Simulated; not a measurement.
# Ionisation potential and electron affinity of InSe/InSe (GaSe type bilayer)

How far do hybrids and GW move each band edge of InSe/InSe (GaSe type bilayer) on an absolute scale?

Program: an electronic-structure code. Level of theory: density functionals and G0W0, plane waves, PAW, Coulomb interaction cut off across the vacuum. Results are calculated unless marked as measured.

Report form: the programs' logs are mostly left out.

## (1) Starting point

The cell holds 8 atoms: 4 In and 4 Se. Cell: a = 3.947 Å, b = 3.947 Å, c = 51.700 Å, α = 90.0°, β = 90.0°, γ = 120.0°. It derives from In1Se1. Regions: layer 1 (InSe), 4 atoms (2 In and 2 Se); layer 2 (InSe), 4 atoms (2 In and 2 Se). Vacuum lies along c.

The structure was relaxed with PBEsol-D3(BJ). In the band run's own cell and settings the largest force is 0.06 eV/Å. The runs that relaxed it are not among those shown. The Coulomb interaction is cut off across the vacuum.

## (2) PBEsol, 6×6×1 mesh

Levels along a band path, at the cheap level, show where the edges lie and whether the meshes to come will hold them.

This step: DFT, PBEsol, plane waves, PAW; PAW set soft_1.

input.yaml

```yaml
crystal:
  lattice:
    - [3.9470669109, 0.0, 0.0]
    - [-1.9735334554, 3.4182602153, 0.0]
    - [0.0, 0.0, 51.7]
  atoms:
    - { symbol: In, position: [0.3333333333, 0.6666666667, 0.4407504161] }
    - { symbol: In, position: [0.3333333333, 0.6666666667, 0.3875115262] }
    - { symbol: Se, position: [0.6666666667, 0.3333333333, 0.4659187991] }
    - { symbol: Se, position: [0.6666666667, 0.3333333333, 0.3623337815] }
    - { symbol: In, position: [0.3333333333, 0.6666666667, 0.6124884738] }
    - { symbol: In, position: [0.3333333333, 0.6666666667, 0.5592495839] }
    - { symbol: Se, position: [0.6666666667, 0.3333333333, 0.6376662185] }
    - { symbol: Se, position: [0.6666666667, 0.3333333333, 0.5340812009] }
  periodic: [true, true, false]
kpoints:
  mp_grid: { grid: [6, 6, 1] }
  band_path:
    path:
      - [0, 0, 0]
      - [0.5, 0, 0]
      - [0.3333333333333, 0.3333333333333, 0]
      - [0, 0, 0]
    npoints: 10
hamiltonian:
  xc: pbesol
  pseudopotentials: { kind: paw, paw: { folder: soft_1 }, xc_functional: pbe }
scf:
  occupations: { method: fermi_dirac, width: 0.02 }
  n_extra_bands: 6
output:
  eigenvalues: true
  forces: true
  stress: true
  write_density: true
  write_potential: true
  elf: true
  volumetric_format: npy
```

On the command line:

```console
dft run input.yaml --threads 2 --pin off --max-ram 92160MiB --backend cuda --events-out ev --progress --plain --runs-dir out --devices 1 --max-vram 13GiB
```

Run time: 9 s. Hardware: 1 × NVIDIA H100 80GB HBM3 (shared by 6 runs) with 2 threads of AMD EPYC 7R13 (Zen 3), shared host; peak memory 1.3 GiB.

This step gave:

* filled bands: 58
* gap: 1.326 eV
* valence top at: k = (0.150, 0.000, 0.000)
* conduction bottom at: Γ
* least direct gap: 1.388 eV
* cell height: 51.70 Å
* thickness between outer atoms: 14.23 Å
* ionisation potential (top face): 5.724 eV
* electron affinity (top face): 4.398 eV

The gap is indirect, with the least direct gap 0.06 eV higher.

Table of planar mean of the electrostatic potential energy by height above the sheet's middle:

| height above the sheet's middle (Å) | planar mean of the electrostatic potential energy (eV) |
| --- | --- |
| -11 | -4.5e-4 |
| -10 | -0.00794 |
| -9 | -0.147 |
| -8 | -2.99 |
| -7 | -7.51 |
| -6 | -12.5 |
| -5 | -6.02 |
| -4 | -4.72 |
| -3 | -12.5 |
| -2 | -8.34 |
| -1 | -4.17 |
| 0 | -0.463 |
| 1 | -4.17 |
| 2 | -8.34 |
| 3 | -12.5 |
| 4 | -4.72 |
| 5 | -6.02 |
| 6 | -12.5 |
| 7 | -7.51 |
| 8 | -2.99 |
| 9 | -0.147 |
| 10 | -0.00794 |
| 11 | -4.5e-4 |

## (3) HSE06, 6×6×1 mesh

The screened hybrid is the usual rung above semilocal functionals: a quarter of exact exchange, cut off beyond a few ångström.

This step: DFT, HSE06, plane waves, PAW; PAW set soft_1.

input.yaml: that of step 2 with these lines changed.

```diff
@@ -19,12 +19,12 @@
     path:
-      - [0, 0, 0]
-      - [0.5, 0, 0]
-      - [0.3333333333333, 0.3333333333333, 0]
-      - [0, 0, 0]
-    npoints: 10
+      - [0.0, 0.0, 0.0]
+      - [0.5, 0.0, 0.0]
+      - [0.3333333333, 0.3333333333, 0.0]
+      - [0.15, 0.0, 0.0]
+    npoints: 1
 hamiltonian:
-  xc: pbesol
-  pseudopotentials: { kind: paw, paw: { folder: soft_1 }, xc_functional: pbe }
+  xc: hse06
+  pseudopotentials: { kind: paw, paw: { folder: soft_1 } }
 scf:
-  occupations: { method: fermi_dirac, width: 0.02 }
+  occupations: { method: fixed }
   n_extra_bands: 6
@@ -32,7 +32 @@
   eigenvalues: true
-  forces: true
-  stress: true
-  write_density: true
-  write_potential: true
-  elf: true
-  volumetric_format: npy
```

Wall time 89 s (1 × NVIDIA H100 80GB HBM3 (shared by 6 runs) with 2 threads); peak memory 2.5 GiB; 2.2 min of CPU time.

This step gave:

| Item | Value |
| --- | --- |
| gap | 2.180 eV |
| valence top at | k = (0.150, 0.000, 0.000) |
| conduction bottom at | Γ |
| least direct gap | 2.221 eV |
| cell height | 51.70 Å |
| thickness between outer atoms | 14.23 Å |
| ionisation potential (top face) | 6.221 eV |
| electron affinity (top face) | 4.041 eV |
| exact-exchange fraction | 0.25 |

The gap stands +0.85 eV against PBEsol.

## (4) G0W0@PBEsol, 520 bands, 6×6×1 mesh

Now the one-shot GW correction: screening in the RPA, then the self-energy of the levels asked for. This step takes PAW set soft_1 files.

This step: G0W0 on PBEsol, plane waves, PAW; PAW set soft_1.

input.yaml: that of step 3 with these lines changed.

```diff
@@ -17,16 +17,12 @@
   mp_grid: { grid: [6, 6, 1] }
-  band_path:
-    path:
-      - [0.0, 0.0, 0.0]
-      - [0.5, 0.0, 0.0]
-      - [0.3333333333, 0.3333333333, 0.0]
-      - [0.15, 0.0, 0.0]
-    npoints: 1
 hamiltonian:
-  xc: hse06
-  pseudopotentials: { kind: paw, paw: { folder: soft_1 } }
+  xc: pbesol
+  pseudopotentials: { kind: paw, paw: { folder: soft_1 }, xc_functional: pbe }
 scf:
   occupations: { method: fixed }
-  n_extra_bands: 6
-output:
-  eigenvalues: true
+gw:
+  n_empty_bands: 462
+  ecut_chi: 44
+  qp_bands: [v2, c2]
+  qp_kpoints: band_edges
+  screening: { model: contour_deformation }
```

Run time: 56 s. Hardware: 1 × NVIDIA H100 80GB HBM3 (shared by 6 runs) with 2 threads; peak memory 2.5 GiB; 79 s of CPU time.

This step gave:

* bands summed: 520
* plane waves in the screening matrix: 451
* G0W0 gap on the mesh: 2.268 eV
* k of the valence top: 0, 0.1667, 0
* k of the conduction bottom: 0, 0, 0
* starting gap on the mesh: 1.331 eV
* least direct G0W0 gap on the computed points: 2.308 eV

The gap on the mesh goes from 1.33 eV to 2.27 eV, a correction of +0.94 eV. Between the two edge states, bare exchange in place of the xc potential would open the gap by 5.12 eV, and correlation takes back 4.19 eV.

## (5) G0W0@PBEsol, 1191 bands, 6×6×1 mesh

Another rung: the empty bands reach about as high as the screening cutoff, so the two stay in balance.

input.yaml: that of step 4 with these lines changed.

```diff
@@ -22,5 +22,6 @@
   occupations: { method: fixed }
+  convergence: { dr2_threshold: 1.0e-10 }
 gw:
-  n_empty_bands: 462
-  ecut_chi: 44
+  n_empty_bands: 1133
+  ecut_chi: 80.0
   qp_bands: [v2, c2]
```

Run time: 2.2 min. Hardware: 1 × NVIDIA H100 80GB HBM3 (shared by 6 runs) with 2 threads; peak memory 5 GiB.

This step gave:

* bands summed: 1191
* plane waves in the screening matrix: 1089
* G0W0 gap on the mesh: 2.305 eV
* k of the valence top: 0, 0.1667, 0
* k of the conduction bottom: 0, 0, 0
* starting gap on the mesh: 1.331 eV
* least direct G0W0 gap on the computed points: 2.330 eV

Against the run with 6×6×1 mesh, 462 empty bands, screening to 44 eV, PAW set soft_1 files, the gap moves by +0.04 eV.

## (6) Edges on one scale

Energies in eV below the vacuum level of the top face. Times are wall times on 1 × NVIDIA H100 80GB HBM3 (shared by 6 runs) with 2 threads of AMD EPYC 7R13 (Zen 3), shared host, good to a factor of about two.

| level | mesh | ionisation potential | electron affinity | difference | time |
| --- | --- | --- | --- | --- | --- |
| PBEsol | 6×6×1 | 5.72 | 4.40 | 1.33 | 9 s |
| HSE06 | 6×6×1 | 6.22 | 4.04 | 2.18 | 89 s |
| G0W0@PBEsol, 520 bands | 6×6×1 | 5.95 | 3.69 | 2.27 | 56 s |
| G0W0@PBEsol, 1191 bands | 6×6×1 | 6.24 | 3.93 | 2.31 | 2.2 min |

## (7) Summary of results

- PBEsol: IP 5.72 eV, EA 4.40 eV
- HSE06: IP 6.22 eV, EA 4.04 eV
- G0W0@PBEsol, 1191 bands (short of the band limit): IP 6.24 eV, EA 3.93 eV
- estimated G0W0 limit: IP 6.45 eV, EA 4.12 eV
- known limits: not at the basis limit; coarse mesh for a sheet; no spin-orbit coupling

**Reading.** From 520 to 1191 bands the ionisation potential grows by +0.28 eV while the gap changes by +0.04 eV. A line in one over the bands estimates limits of 6.45 eV and 4.12 eV. Against PBEsol, G0W0 at that limit moves the valence edge by −0.73 eV and the conduction edge by +0.28 eV. Absolute G0W0 levels, the valence edge above all, usually converge more slowly with bands than the gap, and all values hold for this one mesh. The mesh in the plane is coarse for a sheet; gap and any exciton binding can still move on denser ones. The many-body steps are scalar-relativistic: spin-orbit coupling is not in them.

[Paths, hosts, dates, memory and timing lines, banners, echoed tables and standing remarks are left out of the program output.]

[Logs are printed without paths, hosts, clocks, repeated set-up lines and the standing remarks that a program may print on its own settings, such as how far it seeks lower states.]

[Runs of the session that timed out or met a known fault of the program may be left out.]

[Cells called generated may have been cut or substituted from an entry of the Crystallography Open Database or the Materials Project.]

[Hosts, paths, dates, database ids (printed as entryN), source tags and the programs' standing remarks are cut or masked in the printed files.]
